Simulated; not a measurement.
Computed results, one entry a study.

```
! title: Tc of LaCuPt in the AlB2 type from its phonons
! method: DFT PBEsol, scalar-relativistic, plane waves, PAW; PAW set soft_1
! program: unnamed code
! settings of one run: cutoff 420 eV, 6×6×6 k-mesh, Methfessel-Paxton occupations, smearing width 0.2 eV, 18×18×16 scattering mesh, 3×3×2 q-mesh, PAW set soft 1
! cost: 7 runs, 25 min in all on 4 threads of AMD EPYC 7B13 (Zen 3), shared host (the runs of this entry)
! notes: The structure was built from a prototype and need not be the compound’s stable phase. The program’s warnings: phonon interpolation lacks quadrupole term. The resistivity is not converged: the component that moves most changes by 49 % between the two finest meshes at 300 K. No spin–orbit coupling, which matters for Pt. The structure is a hand-built model. By the run’s own test λ is not converged in the fine mesh: it moves by 8 % between the two finest, and by up to 41 % in the other runs. The run’s transport test calls it not converged in the mesh; ρ(300 K) moves by 49 % in the component that moves most. [rest of the remark cut]
! meshes: q 3×3×2, k 6×6×6, scattering 18×18×16
! coupling constant λ: 0.442
! log mean phonon energy ħω_log: 7.54 meV
! Allen–Dynes Tc at μ* = 0.1: 0.633 K
! Allen–Dynes Tc at μ* = 0.13: 0.326 K
! anisotropic Eliashberg Tc at μ* = 0.1: 0.567 K
! anisotropic Eliashberg Tc at μ* = 0.13: 0.288 K
CELL_PARAMETERS angstrom
4.34158 0.00000 0.00000
-2.17079 3.75992 0.00000
0.00000 0.00000 3.82530
ATOMIC_POSITIONS crystal
La 0.00000 0.00000 0.00000
Cu 0.33333 0.66667 0.50000
Pt 0.66667 0.33333 0.50000
```

[Logs are printed without paths, hosts, clocks, repeated set-up lines and the standing remarks that a program may print on its own settings, such as how far it seeks lower states.]

[Hosts, paths, dates, database ids (printed as entryN), source tags and the programs' standing remarks are cut or masked in the printed files.]
